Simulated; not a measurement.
# linear Pd chain: period, moment and channels by functional, part 2 of 4

How many channels does the linear Pd chain carry, and how sure is the answer?

DFT PBE, plane waves, PAW; relaxation of a chain's period (the session's first sound run).

So far, absolute moment (μB): step 2 (the relaxed wire, level PBE, cutoff 420 eV) 0.270.

## Step 3: Bands of the perfect wire, level PBE, cutoff 420 eV

This step: DFT PBE, plane waves, PAW; channels and complex bands of a perfect chain.

At the relaxed period the Bloch states of the perfect chain are found at each energy: those that move forward count the open channels, and those that decay describe how a disturbance dies away inside the wire itself. An energy step of 0.035 eV is under the 0.039 eV that the program asks for its thermal average at 300 K.

Input file input.yaml:

```yaml
crystal:
  lattice:
    - [7.5, 0.0, 0.0]
    - [0.0, 7.5, 0.0]
    - [0.0, 0.0, 2.4179482954]
  atoms:
    - { symbol: Pd, position: [0.5, 0.5, 0.0], spin: 0.24 }
magnetization:
  spin_polarized: true
kpoints:
  mp_grid: { grid: [1, 1, 34] }
  band_path: { path: ["Γ", Z], npoints: 60 }
scf:
  occupations: { method: fermi_dirac, width: 0.05 }
hamiltonian:
  xc: pbe
output:
  transmission:
    e_range: [-2, 2]
    de: 0.035
    kmesh: [1, 1]
    reduced_basis: true
    leads: [[0, 0]]
  dos: { projected: true, e_range: [-6, 4] }
  write_potential: true
  write_density: true
  volumetric_format: npy
  elf: true
```

Started as:

```sh
$ dft run input.yaml --threads 4 --pin off --max-ram 8192MiB --backend cpu --events-out ev --progress --plain --runs-dir out
```

Numbers of over 12 decimals in the logs are rounded to 6 here.

Output:

```text
[...]
Crystal: 1 atoms, lattice volume = 136.010 Å³
Basis set: ecut = 420 eV, 2633 PW (Γ)
Bands: 14, of which v1, the nominal top of the filled ones, is band 9 counted from 1 (8 counted from 0)
Symmetry: 16 space group operations
[...]
k-points: 18 of 34
[...]
Starting moments: Σ|m| = 0.24 μB on 1 of 1 site
[...]
SCF iter   1: F=—  HF=-6971.479163 eV  |F-HF|=—  |Δ(HF+E_count)|=         —  Δρ=3.13e-2 (↑3.13e-2 ↓2.67e-2)  dr2=5.76e0  dr2_m=1.48e-2  M=0.115 μB ∫|m|=0.117 μB  β_m=0.30  ethr=3.10e-3  ⟨swp⟩=4.7  Hψ=2529  notcnv=0
[...]
SCF iter   2: F=—  HF=-6970.740493 eV  |F-HF|=—  |Δ(HF+E_count)|=   7.39e-1  Δρ=1.80e-2 (↑1.80e-2 ↓1.56e-2)  dr2=1.98e0  dr2_m=7.27e-3  M=0.112 μB ∫|m|=0.114 μB  β_m=0.30  ethr=3.10e-3  ⟨swp⟩=2.1  Hψ=1143  notcnv=0  defer=11
spin-set hold released at iteration 2 (site moments show no strong build): the magnetisation degrees of freedom join the quasi-Newton model from the next iteration; the mixer history was kept
SCF iter   3: F=—  HF=-6970.360938 eV  |F-HF|=—  |Δ(HF+E_count)|=   3.80e-1  Δρ=6.27e-3 (↑5.03e-3 ↓6.27e-3)  dr2=1.20e-1  dr2_m=2.15e-3  M=0.143 μB ∫|m|=0.144 μB  β_m=0.30  ethr=3.10e-3  ⟨swp⟩=2.2  Hψ=849  notcnv=0  defer=11
[...]
SCF iter  14: F=-6970.378014 eV  HF=-6970.378014 eV  |F-HF|=3.82e-11  |Δ(HF+E_count)|=  6.62e-10  Δρ=2.18e-7 (↑2.18e-7 ↓2.06e-7)  dr2=9.51e-11  dr2_m=2.38e-11  M=0.185 μB ∫|m|=0.185 μB  ethr=1.00e-12  ⟨swp⟩=4.0  Hψ=1642  notcnv=0
SCF 1 converged in 14 iterations: F = -6970.378014 eV  dr2 = 9.51e-11
[...]
transmission: 6 of 36 steps passed
transmission: 9 of 36 steps passed
[...]
transmission: 36 of 36 steps passed
WARN: The output density's exchange-correlation potential varies sharply where the density is thin. Do not read a vacuum level from v_tot or v_xc, or from such a field of the output density. On a cell that repeats whose density bears no net charge and no dipole along the vacuum's axis use v_es (v_loc + v_h of the components); under efield.dipole_correction with no amplitude use v_es + v_field, which holds any externa [...]
NSCF: frozen V_eff on 61 k-points
SCF converged after 14 iterations
Magnetization: 0.1847 μB (9.0923 up, 8.9077 down)
Absolute magnetization: 0.1849 μB (∫|ρ↑−ρ↓|, with the PAW one-centre terms)
[...]
Per-site moments (μB) at R_I (Å): [(0.159137, 0.997404)]
Free energy (F): -6970.378014 eV
[...]
Internal energy: -6970.354970 eV  (E = F + TS)
E sigma→0 (E₀):  -6970.366492 eV
Entropy (-TS):   -0.023044 eV (-23.044 meV/atom)
Fermi energy:    -2.652139 eV
[...]
--- Band table (eV; the first three rows and the last of 36) ---
  k-point 0 ↑: bands = [... 5 lower, -4.0911, -4.0862, -3.3426, -2.5464, -2.5464, 0.8785, 0.8785, 2.4117, ... 1 higher]
  k-point 1 ↑: bands = [... 5 lower, -4.0852, -4.0804, -3.3255, -2.5950, -2.5950, 0.9253, 0.9253, 2.4330, ... 1 higher]
  k-point 2 ↑: bands = [... 5 lower, -4.0677, -4.0630, -3.2741, -2.7330, -2.7330, 1.0591, 1.0591, 2.4968, ... 1 higher]
  k-point 17 ↓: bands = [... 5 lower, -5.6865, -3.2687, -3.2678, -2.3920, 2.5765, 5.7330, 7.3055, 7.3055, ... 1 higher]
--- Transmission ---
  basis      : 497 plane waves across, 3 finite elements along
  points     : 1, standing for a mesh of 1 x 1
  filling    : by the input's occupations and mesh, since the crystals that have channels conduct as metals do. If one of these is a semiconductor, that mesh has misplaced its level
  energies   : 115 from -2.000000 to 1.990000 eV about the Fermi level, 0.035000 eV apart; the leads are filled to 0.000000 eV, and channels, transmission and decay are at -0.005000 eV
  crystal 0  : Pd1, at the sites [0, 0], period 2.4179 Å: whole cells are its period
    offset         : up to 0.0000 Å between an atom of the period and one for which it stands
    filled         : 6.7 meV under the level at which it is neutral
    channels       : 4.000000e0 up, 4.000000e0 down
    conductance    : 5.4832e14 S/m² at 300 K; may be off by some 0.0 % by where its bands' edges are placed, 0.1 % from the distance to neutral
```

Wall time 18 s (4 threads of Arm Neoverse V1, shared host); peak memory 0.37 GiB; 62 s of CPU time.

This step gave:

```yaml
energy_at_zero_smearing: -6970.3665 eV
total_moment: 0.1847 μB
absolute_moment: 0.1849 μB
channels_at_the_energy_nearest_the_fermi_level_spin_up: 4
channels_at_the_energy_nearest_the_fermi_level_spin_down: 4
conductance_of_the_lead_as_this_run_defines_it: 3.981 G₀
band_gap: 0 eV
```

Open channels of the lead against energy, zero at the Fermi level:

```csv
energy (eV),spin up,spin down
-2.000,3,3
-1.790,3,3
-1.615,3,3
-1.405,5,3
-1.195,5,5
-0.985,5,5
-0.810,5,5
-0.600,4,4
-0.390,4,4
-0.215,4,4
-0.005,4,4
0.205,1,4
0.415,1,1
0.590,1,1
0.800,1,1
1.010,1,1
1.185,1,1
1.395,1,1
1.605,1,1
1.815,1,1
```

Spin up; the slowest values at each energy, most degenerate partners merged, listed up to 1.5 1/Å. The Im kz of the slowest decaying states by energy, zero at the Fermi level:

```csv
energy (eV),decay 1 (Å⁻¹),decay 2 (Å⁻¹),decay 3 (Å⁻¹),decay 4 (Å⁻¹)
-2.000,0.670,0.683,0.688,1.39
-1.790,0.556,0.561,0.615,1.37
-1.615,0.404,0.411,0.564,1.35
-1.405,0.496,1.33,1.33,1.47
-1.195,0.417,1.31,1.31,1.45
-0.985,0.318,1.29,1.29,1.42
-0.810,0.202,1.27,1.28,1.41
-0.600,0.295,0.296,1.25,1.26
-0.390,0.489,0.489,1.22,1.24
-0.215,0.590,0.590,1.20,1.22
-0.005,0.680,0.680,1.18,1.20
0.205,0.107,0.112,0.751,0.751
0.415,0.182,0.226,0.808,0.808
0.590,0.221,0.288,0.849,1.11
0.800,0.256,0.348,0.892,0.892
1.010,0.280,0.397,0.929,0.929
1.185,0.296,0.433,0.956,0.956
1.395,0.309,0.471,0.986,0.986
1.605,0.317,0.504,0.975,1.01
1.815,0.320,0.534,0.945,1.02
```

Spin down; the slowest values at each energy, most degenerate partners merged, listed up to 1.5 1/Å. The Im kz of the slowest decaying states by energy, zero at the Fermi level:

```
energy (eV)  decay 1 (Å⁻¹)  decay 2 (Å⁻¹)  decay 3 (Å⁻¹)  decay 4 (Å⁻¹)
     -2.000          0.685          0.723          0.729           1.39
     -1.790          0.610          0.615          0.631           1.37
     -1.615          0.484           0.49          0.582           1.35
     -1.405          0.221          0.232          0.516           1.33
     -1.195          0.440           1.31           1.32           1.45
     -0.985          0.348           1.29           1.30           1.43
     -0.810          0.246           1.27           1.28           1.41
     -0.600          0.117          0.120           1.25           1.26
     -0.390          0.421          0.421           1.22           1.24
     -0.215          0.541          0.542           1.21           1.22
     -0.005          0.644          0.644           1.18           1.20
      0.205          0.721          0.721           1.16           1.18
      0.415          0.125          0.169          0.783          0.784
      0.590          0.181          0.246          0.827          0.827
      0.800          0.226          0.314          0.873          0.873
      1.010          0.257          0.369          0.912          0.912
      1.185          0.276          0.408          0.941          0.941
      1.395          0.293          0.449          0.972          0.972
      1.605          0.304          0.484          0.977          0.999
      1.815          0.309          0.516          0.947           1.01
```

The electronic bands at the labelled points (eV, zero at the Fermi level):

| point | up 7 | up 8 | up 9 | up 10 | down 7 | down 8 | down 9 | down 10 |
| --- | --- | --- | --- | --- | --- | --- | --- | --- |
| Γ | -1.43 | -0.69 | 0.11 | 0.11 | -1.35 | -0.63 | 0.27 | 0.27 |
| halfway | -1.86 | -1.08 | -1.08 | 0.64 | -1.72 | -1.00 | -0.99 | 0.69 |
| Z | -0.71 | -0.70 | 0.14 | 5.20 | -0.62 | -0.62 | 0.26 | 5.23 |

Spin density in the ca plane at fractional y = 0.500, with atoms of Pd within 0.2 Å of it.

Ten even steps from '0' (0.00 e/Å³) to '9' (0.17 e/Å³), each cell a mean:
```
0000000000000
0000000000000
0000000000000
0000000000000
0000000000000
0000000000000
0000000000000
0000000000000
0000000000000
0111000000111
2463100001364
6995100001599
3684100001486
0232000000232
0000000000000
0000000000000
0000000000000
0000000000000
0000000000000
0000000000000
0000000000000
0000000000000
0000000000000
0000000000000
```
Columns run along c (2.4 Å), rows up along a (7.5 Å). Atoms in or near the plane, at fractional coordinates: Pd at (0.00, 0.50).

Valence density in the ca plane at fractional y = 0.500, with atoms of Pd within 0.2 Å of it. It is the smooth field of the valence electrons, not physical close to the nuclei.

Values in e/Å³, 24 rows by 13 columns, each cell a mean:
```
 0  0  0  0  0  0  0  0  0  0  0  0  0
 0  0  0  0  0  0  0  0  0  0  0  0  0
 0  0  0  0  0  0  0  0  0  0  0  0  0
 0  0  0  0  0  0  0  0  0  0  0  0  0
 0  0  0  0  0  0  0  0  0  0  0  0  0
 0  0  0  0  0  0  0  0  0  0  0  0  0
 0  0  0  0  0  0  0  0  0  0  0  0  0
 0  0  0  0  0  0  0  0  0  0  0  0  0
 1  1  1  0  0  0  0  0  0  0  0  1  1
 4  4  2  1  1  0  0  0  0  1  1  2  4
11 10  7  4  2  1  0  0  1  2  4  7 10
14 13 10  6  3  1  1  1  1  3  6 10 13
12 12  9  5  2  1  1  1  1  2  5  9 12
 7  6  4  2  1  0  0  0  0  1  2  4  6
 1  1  1  1  0  0  0  0  0  0  1  1  1
 0  0  0  0  0  0  0  0  0  0  0  0  0
 0  0  0  0  0  0  0  0  0  0  0  0  0
 0  0  0  0  0  0  0  0  0  0  0  0  0
 0  0  0  0  0  0  0  0  0  0  0  0  0
 0  0  0  0  0  0  0  0  0  0  0  0  0
 0  0  0  0  0  0  0  0  0  0  0  0  0
 0  0  0  0  0  0  0  0  0  0  0  0  0
 0  0  0  0  0  0  0  0  0  0  0  0  0
 0  0  0  0  0  0  0  0  0  0  0  0  0
```
Columns run along c (2.4 Å), rows up along a (7.5 Å). Atoms in or near the plane, at fractional coordinates: Pd at (0.00, 0.50).

ELF in the ca plane at fractional y = 0.500, with atoms of Pd within 0.2 Å of it. It is the smooth field of the valence electrons, not physical close to the nuclei.

Values, 24 rows by 13 columns, each cell a mean:
```
0.03 0.02 0.02 0.01 0.01 0.01 0.01 0.01 0.01 0.01 0.01 0.02 0.02
0.04 0.04 0.03 0.03 0.02 0.02 0.01 0.01 0.02 0.02 0.03 0.03 0.04
0.05 0.05 0.04 0.04 0.03 0.03 0.03 0.03 0.03 0.03 0.04 0.04 0.05
0.07 0.07 0.06 0.06 0.05 0.05 0.04 0.04 0.05 0.05 0.06 0.06 0.07
0.09 0.09 0.09 0.08 0.08 0.07 0.07 0.07 0.07 0.08 0.08 0.09 0.09
0.12 0.12 0.12 0.11 0.11 0.10 0.10 0.10 0.10 0.11 0.11 0.12 0.12
0.15 0.15 0.15 0.14 0.14 0.13 0.13 0.13 0.13 0.14 0.14 0.15 0.15
0.20 0.20 0.19 0.18 0.17 0.16 0.16 0.16 0.16 0.17 0.18 0.19 0.20
0.35 0.33 0.29 0.24 0.20 0.19 0.19 0.19 0.19 0.20 0.24 0.29 0.33
0.53 0.52 0.48 0.39 0.29 0.22 0.20 0.20 0.22 0.29 0.39 0.48 0.52
0.44 0.47 0.52 0.51 0.41 0.27 0.21 0.21 0.27 0.41 0.51 0.52 0.47
0.25 0.32 0.46 0.52 0.46 0.31 0.21 0.21 0.31 0.46 0.52 0.46 0.32
0.37 0.41 0.50 0.52 0.44 0.29 0.21 0.21 0.29 0.44 0.52 0.50 0.41
0.53 0.53 0.52 0.45 0.34 0.24 0.21 0.21 0.24 0.34 0.45 0.52 0.53
0.43 0.41 0.36 0.29 0.22 0.20 0.20 0.20 0.20 0.22 0.29 0.36 0.41
0.24 0.23 0.21 0.19 0.18 0.17 0.17 0.17 0.17 0.18 0.19 0.21 0.23
0.17 0.17 0.16 0.16 0.15 0.15 0.15 0.15 0.15 0.15 0.16 0.16 0.17
0.13 0.13 0.13 0.12 0.12 0.11 0.11 0.11 0.11 0.12 0.12 0.13 0.13
0.10 0.10 0.10 0.09 0.09 0.08 0.08 0.08 0.08 0.09 0.09 0.10 0.10
0.08 0.08 0.07 0.07 0.06 0.05 0.05 0.05 0.05 0.06 0.07 0.07 0.08
0.06 0.06 0.05 0.05 0.04 0.04 0.03 0.03 0.04 0.04 0.05 0.05 0.06
0.04 0.04 0.04 0.03 0.03 0.02 0.02 0.02 0.02 0.03 0.03 0.04 0.04
0.03 0.03 0.02 0.02 0.01 0.01 0.01 0.01 0.01 0.01 0.02 0.02 0.03
0.02 0.02 0.02 0.01 0.01 0.01 0.01 0.01 0.01 0.01 0.01 0.02 0.02
```
Columns run along c (2.4 Å), rows up along a (7.5 Å). Atoms in or near the plane, at fractional coordinates: Pd at (0.00, 0.50).

By hand: the program gives 5.4832 × 10^14 S/m² over the cell's cross-section of 56.25 Å² = 5.625 × 10^-19 m², so one cell conducts 3.084 × 10^-4 S. Divided by G0 = 2e²/h = 7.748 × 10^-5 S this is 3.98 G0, a resistance of 3.24 kΩ.

At the computed energy nearest the Fermi level there are 4 spin-up and 4 spin-down channels, and the thermal average gives 3.98 G₀.

## Step 4: The relaxed wire, cutoff 500 eV

This step: DFT r2SCAN, plane waves, PAW; relaxation of a chain's period.

The relaxation is repeated under another functional. r2SCAN also reads the kinetic-energy density; it often gives larger moments and wider gaps than PBE, at a higher cost. Against the first PBE run of this kind, the cutoff is 500 eV against 420.

input.yaml, the sections that differ from step 3:

```yaml
crystal:
  lattice:
    - [7.5, 0.0, 0.0]
    - [0.0, 7.5, 0.0]
    - [0.0, 0.0, 2.5854]
  atoms:
    - { symbol: Pd, position: [0.5, 0.5, 0.0], spin: 0.6 }
kpoints:
  mp_grid: { grid: [1, 1, 31] }
hamiltonian:
  xc: r2scan
relax:
  cell: { fix: [a, b, alpha, beta, gamma] }
  max_steps: 60
# magnetization, scf: as in step 3
# output: removed
```

Output:

```text
[...]
Crystal: 1 atoms, lattice volume = 145.429 Å³
Basis set: ecut = 500 eV, 3729 PW (Γ), exchange–correlation on 240×240×80 points (64 copies of the dense FFT grid, shifted against one another)
Bands: 14, of which v1, the nominal top of the filled ones, is band 9 counted from 1 (8 counted from 0)
Symmetry: 16 space group operations
[...]
-0.134693      -0.000000       0.000000
       -0.000000      -0.134693       0.000000
        0.000000       0.000000      -0.012737
  P = ⅓ Tr σ = -0.0940 GPa (-0.940 kbar)
--- Relaxed structure (5 steps of the walk, 5 accepted, 1 SCFs on fresh bases) ---
[...]
cell:  # Å, volume = 135.8141 Å³
    - [7.5, 0.0, 0.0]
    - [0.0, 7.5, 0.0]
    - [0.0, 0.0, 2.414473]
  atoms:
    - { symbol: Pd, position: [0.5, 0.5, 0.0] }
[key lines of the parts left out:]
SCF converged after 9 iterations
Magnetization: 0.7508 μB (9.3754 up, 8.6246 down)
Free energy (F): -6982.957063 eV
Fermi energy:    -2.594151 eV
```

Run time: 26 s. Hardware: 4 threads; peak memory 0.65 GiB.

Step by step:

```
step  energy less that of the first step (eV)  largest force component (eV/Å)  pressure (GPa)  volume (Å³)
   1                                   0.0000                          0.0000           -0.90       145.43
   2                                  -0.0750                          0.0000           -0.51       139.38
   3                                  -0.0807                          0.0000            0.35       133.07
   4                                  -0.0908                          0.0000           -0.07       135.70
   5                                  -0.0908                          0.0000           -0.09       135.81
  6*                                  -0.0890                          0.0000           -0.09       135.81
```

Relaxation steps marked * repeat the geometry before them on a plane-wave basis chosen anew for their cell, so energy and pressure can jump there.

```
cell as run  before  after  change
      c (Å)   2.585  2.414  -6.6 %
```

Final coordinates:

```cif
data_structure
_symmetry_space_group_name_H-M 'P 1'
_symmetry_Int_Tables_number 1
_cell_length_a 7.5000
_cell_length_b 7.5000
_cell_length_c 2.4145
_cell_angle_alpha 90.000
_cell_angle_beta 90.000
_cell_angle_gamma 90.000
_cell_volume 135.81
loop_
_atom_site_label
_atom_site_type_symbol
_atom_site_fract_x
_atom_site_fract_y
_atom_site_fract_z
_atom_site_occupancy
Pd1 Pd 0.50000 0.50000 0.00000 1
```

The cell's length comes to 2.414 Å, -0.1 % against the first run, with an absolute moment of 0.75 μB a cell.

## Step 5: The perfect wire, level r2SCAN, cutoff 500 eV

This step: DFT r2SCAN, plane waves, PAW; channels and complex bands of a perfect chain.

The channels are counted again under r2SCAN, at the period that it gave. Its window is narrower, to save time.

input.yaml, the sections that differ from step 4:

```yaml
crystal:
  lattice:
    - [7.5, 0.0, 0.0]
    - [0.0, 7.5, 0.0]
    - [0.0, 0.0, 2.4144730123]
  atoms:
    - { symbol: Pd, position: [0.5, 0.5, 0.0], spin: 0.64 }
kpoints:
  mp_grid: { grid: [1, 1, 34] }
  band_path: { path: ["Γ", Z], npoints: 60 }
output:
  transmission:
    e_range: [-0.7, 0.7]
    de: 0.035
    kmesh: [1, 1]
    reduced_basis: true
    leads: [[0, 0]]
  dos: { projected: true, e_range: [-6, 4] }
# magnetization, scf, hamiltonian: as in step 4
# relax: removed
```

Output:

```text
[...]
Crystal: 1 atoms, lattice volume = 135.814 Å³
Basis set: ecut = 500 eV, 3481 PW (Γ), exchange–correlation on 240×240×72 points (64 copies of the dense FFT grid, shifted against one another)
Bands: 14, of which v1, the nominal top of the filled ones, is band 9 counted from 1 (8 counted from 0)
Symmetry: 16 space group operations
[...]
k-points: 18 of 34
[...]
--- Transmission ---
  basis      : 593 plane waves across, 4 finite elements along
  points     : 1, standing for a mesh of 1 x 1
[...]
crystal 0  : Pd1, at the sites [0, 0], period 2.4145 Å: whole cells are its period
[...]
filled         : 0.9 meV over the level at which it is neutral
    channels       : 1.000000e0 up, 4.000000e0 down
[...]
[key lines of the parts left out:]
SCF converged after 13 iterations
Magnetization: 0.7527 μB (9.3763 up, 8.6237 down)
Free energy (F): -6982.957313 eV
Fermi energy:    -2.603302 eV
```

Elapsed: 24 s, on 4 threads; peak memory 0.69 GiB.

The open channels of the lead by energy, zero at the Fermi level:

```csv
energy (eV),spin up,spin down
-0.700,4,5
-0.630,4,5
-0.560,4,5
-0.490,4,3
-0.420,4,4
-0.350,4,4
-0.315,4,4
-0.245,2,4
-0.175,1,4
-0.105,1,4
-0.035,1,4
0.000,1,4
0.035,1,4
0.105,1,4
0.175,1,4
0.245,1,4
0.315,1,4
0.350,1,4
0.420,1,4
0.490,1,4
0.560,1,4
0.630,1,1
0.700,1,1
```

At the computed energy nearest the Fermi level there are 1 spin-up and 4 spin-down channels, and the thermal average gives 2.50 G₀.

## Step 6: Relaxing the period

This step: DFT PBEsol, plane waves, PAW; relaxation of a chain's period.

The relaxation is repeated under another functional. PBEsol weakens PBE's gradient terms and usually lands between LDA and PBE.

input.yaml, the sections that differ from step 5:

```yaml
crystal:
  lattice:
    - [7.5, 0.0, 0.0]
    - [0.0, 7.5, 0.0]
    - [0.0, 0.0, 2.5854]
  atoms:
    - { symbol: Pd, position: [0.5, 0.5, 0.0], spin: 0.6 }
kpoints:
  mp_grid: { grid: [1, 1, 31] }
hamiltonian:
  xc: pbesol
relax:
  cell: { fix: [a, b, alpha, beta, gamma] }
  max_steps: 60
# magnetization, scf: as in step 5
# output: removed
```

Output:

```text
[...]
Crystal: 1 atoms, lattice volume = 145.429 Å³
Basis set: ecut = 420 eV, 2857 PW (Γ), exchange–correlation on 108×108×36 points (8 copies of the dense FFT grid, shifted against one another)
Bands: 14, of which v1, the nominal top of the filled ones, is band 9 counted from 1 (8 counted from 0)
Symmetry: 16 space group operations
[...]
-0.122485       0.000000       0.000000
        0.000000      -0.122485       0.000000
        0.000000       0.000000       0.000095
  P = ⅓ Tr σ = -0.0816 GPa (-0.816 kbar)
--- Relaxed structure (5 steps of the walk, 5 accepted, 1 SCFs on fresh bases) ---
[...]
cell:  # Å, volume = 132.8884 Å³
    - [7.5, 0.0, 0.0]
    - [0.0, 7.5, 0.0]
    - [0.0, 0.0, 2.362460]
  atoms:
    - { symbol: Pd, position: [0.5, 0.5, 0.0] }
[key lines of the parts left out:]
SCF converged after 7 iterations
Magnetization: 0.0000 μB (9.0000 up, 9.0000 down)
Free energy (F): -6903.709340 eV
Fermi energy:    -2.672989 eV
```

The job ended after 10 s (4 threads; peak memory 0.35 GiB; 38 s of CPU time).

Step by step:

```
step  energy less that of the first step (eV)  largest force component (eV/Å)  pressure (GPa)  volume (Å³)
   1                                   0.0000                          0.0000           -1.04       145.43
   2                                  -0.1021                          0.0000           -0.67       138.33
   3                                  -0.1334                          0.0000            0.19       131.24
   4                                  -0.1369                          0.0000           -0.17       133.46
   5                                  -0.1374                          0.0000           -0.08       132.89
  6*                                  -0.1363                          0.0000           -0.08       132.89
```

Relaxation steps marked * repeat the geometry before them on a plane-wave basis chosen anew for their cell, so energy and pressure can jump there.

```
cell as run  before  after  change
      c (Å)   2.585  2.362  -8.6 %
```

The relaxed structure:

```xyz
1
Lattice="7.5000 0.0000 0.0000 0.0000 7.5000 0.0000 0.0000 0.0000 2.3625" Properties=species:S:1:pos:R:3
Pd    3.7500    3.7500    0.0000
```

The cell's length comes to 2.362 Å, -2.3 % against the first run, with no moment.

The cell shrank by 8.6 % in its periodic edges.

(Part 2 of 4 ends here.)

[Logs are printed without paths, hosts, clocks, repeated set-up lines and the standing remarks that a program may print on its own settings, such as how far it seeks lower states.]

[Hosts, paths, dates, database ids (printed as entryN), source tags and the programs' standing remarks are cut or masked in the printed files.]
